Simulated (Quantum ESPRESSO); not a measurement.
# MnSe: magnetism against volume

Wanted: the trend of the moments of MnSe with volume.

Method: PBEsol with U = 4 eV on Mn d (ortho-atomic projectors); plane waves with GBRV 1.5 PBEsol potentials, no spin-orbit coupling, in Quantum ESPRESSO 7.5.

The database entry behind the starting cell differs from later determinations by our own check (about 0.4 % short), so it need not match the best structure at ambient conditions.

## Step 1: The structure

Symmetry: Fm-3m, No. 225, cubic system. The conventional cell has a = 5.440 Å, b = 5.440 Å, c = 5.440 Å, α = 90.00°, β = 90.00°, γ = 90.00°. Nearest to Mn lie 6 Se at 2.72 Å. Se has 6 Mn at 2.72 Å nearest. Farther neighbours and most contacts between anions are not listed.

Structure file:

```cif
data_structure
_symmetry_space_group_name_H-M 'P 1'
_symmetry_Int_Tables_number 1
_cell_length_a 3.8467
_cell_length_b 3.8467
_cell_length_c 3.8467
_cell_angle_alpha 60.000
_cell_angle_beta 60.000
_cell_angle_gamma 60.000
_cell_volume 40.25
loop_
_atom_site_label
_atom_site_type_symbol
_atom_site_fract_x
_atom_site_fract_y
_atom_site_fract_z
_atom_site_occupancy
Mn1 Mn 0.00000 0.00000 0.00000 1
Se2 Se 0.50000 0.50000 0.50000 1
```

The cell comes from the Crystallography Open Database.

## Step 2: Volume 0.8, ferro +

All lengths scale alike; the factor is that of the volume. Atoms keep their fractional places. Seeded atoms are those given a starting moment.

pw.in reads:

```
&CONTROL
  calculation = 'scf'
  prefix = 'pwscf'
  outdir = './tmp'
  pseudo_dir = './pseudo'
  disk_io = 'nowf'
  tprnfor = .true.
  tstress = .true.
/
&SYSTEM
  ibrav = 0
  nat = 2
  ntyp = 2
  ecutwfc = 40
  ecutrho = 280
  nbnd = 19
  occupations = 'smearing'
  smearing = 'fd'
  degauss = 0.00999582
  nspin = 2
  starting_magnetization(1) = 0.3
  starting_magnetization(2) = 0
/
&ELECTRONS
  conv_thr = 4d-09
  electron_maxstep = 150
  mixing_beta = 0.3
/
ATOMIC_SPECIES
Mn     54.9380 mn_pbesol_v1.5.uspp.F.UPF
Se     78.9710 se_pbesol_v1.uspp.F.UPF
CELL_PARAMETERS angstrom
   0.0000000000    2.5250243255    2.5250243255
   2.5250243255    0.0000000000    2.5250243255
   2.5250243255    2.5250243255    0.0000000000
ATOMIC_POSITIONS crystal
Mn      0.0000000000    0.0000000000    0.0000000000
Se      0.5000000000    0.5000000000    0.5000000000
K_POINTS automatic
8 8 8 0 0 0
HUBBARD {ortho-atomic}
U Mn-3d 4.0000
```

The run is started by

```sh
$ OMP_NUM_THREADS=1 mpirun -n 2 pw.x -nk 2 -in pw.in > pw.out
```

Log:

```text
Program PWSCF v.7.5 starts

     Message from routine setup:
     using ibrav=0 with symmetry is DISCOURAGED, use correct ibrav instead

     K-points division:     npool     =       2
     Subspace diagonalization in iterative solution of the eigenvalue problem:

     bravais-lattice index     =            0
     lattice parameter (alat)  =       6.7481  a.u.
     unit-cell volume          =     217.2818 (a.u.)^3
     number of atoms/cell      =            2
     number of atomic types    =            2
     number of electrons       =        21.00
     number of Kohn-Sham states=           19
     kinetic-energy cutoff     =      40.0000  Ry
     charge density cutoff     =     280.0000  Ry
     scf convergence threshold =      4.0E-09
     mixing beta               =       0.3000
     number of iterations used =            8  plain     mixing
     Exchange-correlation= SLA  PW   PSX  PSC
                           (   1   4  10   8   0   0   0)
     Hubbard projectors: ortho-atomic
     Hubbard parameters of DFT+U (Dudarev formulation) in eV:
     U(Mn-3d) =  4.0000

     Internal variables: lda_plus_u =T, lda_plus_u_kind = 0

     Internal variables: orbital_resolved =F, hub_pot_fix =F, apply_U = F

     celldm(1)=   6.748068  celldm(2)=   0.000000  celldm(3)=   0.000000
     celldm(4)=   0.000000  celldm(5)=   0.000000  celldm(6)=   0.000000

     crystal axes: (cart. coord. in units of alat)
               a(1) = (   0.000000   0.707107   0.707107 )
               a(2) = (   0.707107   0.000000   0.707107 )
               a(3) = (   0.707107   0.707107   0.000000 )

     reciprocal axes: (cart. coord. in units 2 pi/alat)
               b(1) = ( -0.707107  0.707107  0.707107 )
               b(2) = (  0.707107 -0.707107  0.707107 )
               b(3) = (  0.707107  0.707107 -0.707107 )

     PseudoPot. # 1 for Mn read from file:
     mn_pbesol_v1.5.uspp.F.UPF
     Pseudo is Ultrasoft + core correction, Zval = 15.0

     PseudoPot. # 2 for Se read from file:
     se_pbesol_v1.uspp.F.UPF
     Pseudo is Ultrasoft + core correction, Zval =  6.0

     atomic species   valence    mass     pseudopotential
     Mn               15.00    54.93800     Mn( 1.00)
     Se                6.00    78.97100     Se( 1.00)

     Starting magnetic structure
     atomic species   magnetization
     Mn              0.300
     Se              0.000

     48 Sym. Ops., with inversion, found

   Cartesian axes

     site n.     atom                  positions (alat units)
         1        Mn     tau(   1) = (   0.0000000   0.0000000   0.0000000  )
         2        Se     tau(   2) = (   0.7071068   0.7071068   0.7071068  )

     number of k points=    29  Fermi-Dirac smearing, width (Ry)=  0.0100
                       cart. coord. in units 2pi/alat
        k(    1) = (   0.0000000   0.0000000   0.0000000), wk =   0.0019531
        k(    2) = (   0.0883883   0.0883883  -0.0883883), wk =   0.0156250
        k(    3) = (   0.1767767   0.1767767  -0.1767767), wk =   0.0156250
        k(    4) = (   0.2651650   0.2651650  -0.2651650), wk =   0.0156250
        k(    5) = (  -0.3535534  -0.3535534   0.3535534), wk =   0.0078125
        [... 24 further k-points ...]

     Dense  grid:    17153 G-vectors     FFT dimensions: (  36,  36,  36)

     Smooth grid:     7391 G-vectors     FFT dimensions: (  27,  27,  27)

     Check: negative core charge=   -0.000029
     Generating pointlists ...
     new r_m :   0.2917 (alat units)  1.9683 (a.u.) for type    1
     new r_m :   0.2917 (alat units)  1.9683 (a.u.) for type    2

     Initial potential from superposition of free atoms

     starting charge      20.4999, renormalised to      21.0000

     STARTING HUBBARD OCCUPATIONS:

     =================== HUBBARD OCCUPATIONS ===================
     ------------------------ ATOM    1 ------------------------
     Tr[ns(  1)] (up, down, total) =   5.00000  0.00000  5.00000
     Atomic magnetic moment for atom   1 =   5.00000
     [... lines left out ...]
     Number of occupied Hubbard levels =    5.0000

     Atomic wfc used for Hubbard projectors are orthogonalized

     Starting wfcs are   17 randomized atomic wfcs +    2 random wfcs

     Self-consistent Calculation

     iteration #  1     ecut=    40.00 Ry     beta= 0.30
     Davidson diagonalization with overlap
     ethr =  1.00E-02,  avg # of iterations =  5.1

     =================== HUBBARD OCCUPATIONS ===================
     ------------------------ ATOM    1 ------------------------
     Tr[ns(  1)] (up, down, total) =   4.79695  0.26520  5.06214
     Atomic magnetic moment for atom   1 =   4.53175
     [... lines left out ...]
     Number of occupied Hubbard levels =    5.0621

     total energy              =    -254.22387030 Ry
     estimated scf accuracy    <       0.46453366 Ry

     total magnetization       =     4.82 Bohr mag/cell
     absolute magnetization    =     4.82 Bohr mag/cell

     iteration #  2     ecut=    40.00 Ry     beta= 0.30
     Davidson diagonalization with overlap
     ethr =  2.21E-03,  avg # of iterations =  1.7

     total energy              =    -254.31031718 Ry
     estimated scf accuracy    <       0.01565301 Ry

     total magnetization       =     4.83 Bohr mag/cell
     absolute magnetization    =     4.83 Bohr mag/cell

     [... further iterations left out ...]

     iteration # 10     ecut=    40.00 Ry     beta= 0.30
     Davidson diagonalization with overlap
     ethr =  5.04E-10,  avg # of iterations =  4.2

     negative rho (up, down):  0.000E+00 4.779E-04

     total energy              =    -254.31715376 Ry
     estimated scf accuracy    <          5.8E-09 Ry

     total magnetization       =     4.84 Bohr mag/cell
     absolute magnetization    =     4.84 Bohr mag/cell

     iteration # 11     ecut=    40.00 Ry     beta= 0.30
     Davidson diagonalization with overlap
     ethr =  2.75E-11,  avg # of iterations =  3.5

     negative rho (up, down):  0.000E+00 4.777E-04

     Magnetic moment per site  (integrated on atomic sphere of radius R)
     atom   1 (R=0.292)  charge= 13.1987  magn=  4.3051
     atom   2 (R=0.292)  charge=  4.0108  magn=  0.1109

     End of self-consistent calculation

     =================== HUBBARD OCCUPATIONS ===================
     ------------------------ ATOM    1 ------------------------
     Tr[ns(  1)] (up, down, total) =   4.93836  0.43146  5.36982
     Atomic magnetic moment for atom   1 =   4.50691
     [... lines left out ...]
     Number of occupied Hubbard levels =    5.3698

     [... lines left out ...]
     the Fermi energy is    13.5175 ev

!    total energy              =    -254.31715377 Ry
     estimated scf accuracy    <          1.0E-09 Ry
     smearing contrib. (-TS)   =      -0.00193557 Ry
     internal energy E=F+TS    =    -254.31521820 Ry

     The total energy is F=E-TS. E is the sum of the following terms:
     one-electron contribution =    -123.84504492 Ry
     hartree contribution      =      71.61316211 Ry
     xc contribution           =     -56.20209711 Ry
     ewald contribution        =    -145.94681308 Ry
     Hubbard energy            =       0.06557481 Ry

     total magnetization       =     4.84 Bohr mag/cell
     absolute magnetization    =     4.84 Bohr mag/cell

     convergence has been achieved in  11 iterations

     negative rho (up, down):  0.000E+00 4.777E-04

     Forces acting on atoms (cartesian axes, Ry/au):

     atom    1 type  1   force =    -0.00000000   -0.00000000    0.00000000
     atom    2 type  2   force =     0.00000000    0.00000000    0.00000000

     Total force =     0.000000     Total SCF correction =     0.000000

     Computing stress (Cartesian axis) and pressure

     negative rho (up, down):  0.000E+00 4.777E-04
          total   stress  (Ry/bohr**3)                   (kbar)     P=      271.13
   0.00184311   0.00000000   0.00000000          271.13        0.00        0.00
   0.00000000   0.00184311   0.00000000            0.00      271.13        0.00
   0.00000000   0.00000000   0.00184311            0.00        0.00      271.13

=------------------------------------------------------------------------------=
   JOB DONE.
=------------------------------------------------------------------------------=
```

It took 8.9 s on 2 MPI ranks of Intel Xeon 6975P-C (Granite Rapids), shared host; peak memory 0.21 GiB; 17 s of CPU time.

Spin moment in the atom's sphere by atom:

| atom | spin moment in the atom's sphere (μB) |
| --- | --- |
| Mn1 | 4.31 |
| Se2 | 0.11 |

Read from the output:

```
smearing term TS       : 0.02633 eV
pressure               : 27.11 GPa
magnetization          : 4.843 μB
absolute magnetization : 4.843 μB
final state            : ferromagnetic
```

## Step 3: Volume 0.8, antiferro q=(0,1/2,1/2) +-

The wavevector q is in fractions of the reciprocal vectors of the crystal's primitive cell, as the cells of these inputs are built from it; moments change sign between cells as cos(2π q·R).

pw.in reads:

```
&CONTROL
  calculation = 'scf'
  prefix = 'pwscf'
  outdir = './tmp'
  pseudo_dir = './pseudo'
  disk_io = 'nowf'
  tprnfor = .true.
  tstress = .true.
/
&SYSTEM
  ibrav = 0
  nat = 4
  ntyp = 3
  ecutwfc = 40
  ecutrho = 280
  nbnd = 30
  occupations = 'smearing'
  smearing = 'fd'
  degauss = 0.00999582
  nspin = 2
  starting_magnetization(1) = 0.3
  starting_magnetization(2) = -0.3
  starting_magnetization(3) = 0
/
&ELECTRONS
  conv_thr = 8d-09
  electron_maxstep = 150
  mixing_beta = 0.3
/
ATOMIC_SPECIES
Mn1    54.9380 mn_pbesol_v1.5.uspp.F.UPF
Mn2    54.9380 mn_pbesol_v1.5.uspp.F.UPF
Se     78.9710 se_pbesol_v1.uspp.F.UPF
CELL_PARAMETERS angstrom
   0.0000000000    2.5250243255    2.5250243255
   5.0500486510    0.0000000000    5.0500486510
   5.0500486510    2.5250243255    2.5250243255
ATOMIC_POSITIONS crystal
Mn1     0.0000000000    0.0000000000    0.0000000000
Mn2     0.0000000000    0.5000000000    0.0000000000
Se      0.5000000000    0.0000000000    0.5000000000
Se      0.5000000000    0.5000000000    0.5000000000
K_POINTS automatic
8 4 8 0 0 0
HUBBARD {ortho-atomic}
U Mn1-3d 4.0000
U Mn2-3d 4.0000
```

Log:

```text
     [... lines left out ...]
Program PWSCF v.7.5 starts
     [... lines left out ...]
     number of atoms/cell      =            4
     [... lines left out ...]
     number of electrons       =        42.00
     number of Kohn-Sham states=           30
     kinetic-energy cutoff     =      40.0000  Ry
     charge density cutoff     =     280.0000  Ry
     scf convergence threshold =      8.0E-09
     [... lines left out ...]
     16 Sym. Ops., with inversion, found
     [... lines left out ...]
     number of k points=    39  Fermi-Dirac smearing, width (Ry)=  0.0100
     [... lines left out ...]
     iteration # 11     ecut=    40.00 Ry     beta= 0.30
     [... lines left out ...]
     Magnetic moment per site  (integrated on atomic sphere of radius R)
     atom   1 (R=0.292)  charge= 13.1980  magn=  4.2844
     atom   2 (R=0.292)  charge= 13.1980  magn= -4.2844
     atom   3 (R=0.292)  charge=  4.0176  magn= -0.0444
     atom   4 (R=0.292)  charge=  4.0176  magn=  0.0444
     [... lines left out ...]
     Tr[ns(  1)] (up, down, total) =   4.94043  0.42235  5.36278
     [... lines left out ...]
     Tr[ns(  2)] (up, down, total) =   0.42235  4.94043  5.36278
     [... lines left out ...]
     the Fermi energy is    13.6148 ev
!    total energy              =    -508.63894224 Ry
     estimated scf accuracy    <          5.8E-09 Ry
     smearing contrib. (-TS)   =      -0.00187883 Ry
     [... lines left out ...]
     total magnetization       =     0.00 Bohr mag/cell
     absolute magnetization    =     9.38 Bohr mag/cell
     convergence has been achieved in  11 iterations
     [... lines left out ...]
     Total force =     0.000000     Total SCF correction =     0.000000
     [... lines left out ...]
          total   stress  (Ry/bohr**3)                   (kbar)     P=      272.29
     [... lines left out ...]
```

It took 64 s on 2 MPI ranks; peak memory 0.36 GiB.

Spin moment in the atom's sphere by atom:

| atom | spin moment in the atom's sphere (μB) |
| --- | --- |
| Mn1 | 4.28 |
| Mn2 | -4.28 |
| Se3 | -0.04 |
| Se4 | 0.04 |

This step gave:

| Item | Value |
| --- | --- |
| smearing term TS | 0.02556 eV |
| pressure | 27.23 GPa |
| magnetization | 0 μB |
| absolute magnetization | 9.38 μB |
| final state | antiferromagnetic |

(Part 1 of 2 ends here.)

[Logs and program files are shortened in this print: banners, set-up blocks, solver, clock and traceback lines can be left out without a mark of their own.]

[Logs are printed without paths, hosts, clocks, repeated set-up lines and the standing remarks that a program may print on its own settings, such as how far it seeks lower states.]

[Hosts, paths, dates, database ids (printed as entryN), source tags and the programs' standing remarks are cut or masked in the printed files.]

[Where a cell is said to come from a database of computed structures, the database is the Materials Project.]
